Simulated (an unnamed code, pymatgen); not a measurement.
**What cell gives these lines?**

A single-phase powder gives the lines below with neutrons of λ = 1.622 Å. Its formula is KZn6Ge.

Calculated pattern (pymatgen): kinematic powder neutron diffraction, constant wavelength, bound coherent scattering lengths of natural elements, Lorentz factor 1/(sin² θ cos θ), nuclear scattering alone, isotropic B of 0.49 Å² (Ge), 0.45 Å² (Zn) and 0.61 Å² (K). Listed are lines of intensity 0.1 or more between 5° and 105°.

2θ in degrees (relative intensity): 19.254 (3.8), 37.354 (3.2), 39.081 (100), 45.438 (57), 49.779 (1.9), 60.226 (1.8), 66.212 (59), 69.671 (2.1), 78.565 (0.9), 79.653 (90), 83.971 (28), 87.186 (1.6), 95.743 (2.2), 101.145 (18), 104.432 (0.7)

**Task.** Index the lines, give the cell and say what the absences tell of the space group.

Take 1/d² = (2 sin θ/λ)² for each line. The values are whole multiples N of one number, 0.014174 Å⁻², so the metric is cubic with N = h² + k² + l².

```
 2θ (°)  1/d² (Å⁻²)   N       hkl  a = d√N (Å)
 19.254     0.04252   3       111       8.3996
 37.354     0.15592  11       311       8.3995
 39.081     0.17009  12       222       8.3994
 45.438     0.22678  16       400       8.3995
 49.779     0.26931  19       331       8.3994
 60.226     0.38270  27  511, 333       8.3995
 66.212     0.45357  32       440       8.3995
 69.671     0.49610  35       531       8.3994
 78.565     0.60949  43       533       8.3995
 79.653     0.62366  44       622       8.3995
 83.971     0.68036  48       444       8.3995
 87.186     0.72288  51  551, 711       8.3995
 95.743     0.83627  59  731, 553       8.3995
101.145     0.90714  64       800       8.3995
104.432     0.94967  67       733       8.3995
```

Cell: a = 8.3995 Å; volume 592.6 Å³.

All indices obey h, k, l all odd or all even, so the lattice is face-centred (F). The space group sets no further condition on zones or rows. Absences alone leave F23, Fm-3, F432, F-43m and Fm-3m; intensities must choose among them. The listed lines don't settle it: they also obey conditions that the true group lacks (for one, 0kl: k+l=4n), since the lines that break them are weak, overlapped or out of range. Groups such as Fd-3, Fd-3m and F4_132, each with conditions of its own, can't be excluded from this list.

In the model, 4 formula units of KZn6Ge fill the cell, 18.5 Å³ a site, density 5.65 g/cm³.

Structure used (KZn6Ge, Fm-3m (no. 225)):

```
site  atom    x  y    z
  4a    Ge    0  0    0
 24d    Zn  1/4  0  3/4
  4b     K  1/2  0    0
```

A made-up structure: cell and coordinates come from a PBEsol relaxation of a made-up starting structure.

What the underlying runs cost (KZn6Ge), all on 4 threads of Arm Neoverse V1, shared host:

| program | run | level | atoms | k-mesh | cutoff | wall time |
| --- | --- | --- | --- | --- | --- | --- |
| pymatgen | neutron powder pattern | – | – | – | – | 1.4 s |
| unnamed code | cell relaxation | PBEsol | 8 | 5×5×5 | 420 eV | 16 s |

[Logs are printed without paths, hosts, clocks, repeated set-up lines and the standing remarks that a program may print on its own settings, such as how far it seeks lower states.]

[A formula made up here can match a known compound.]
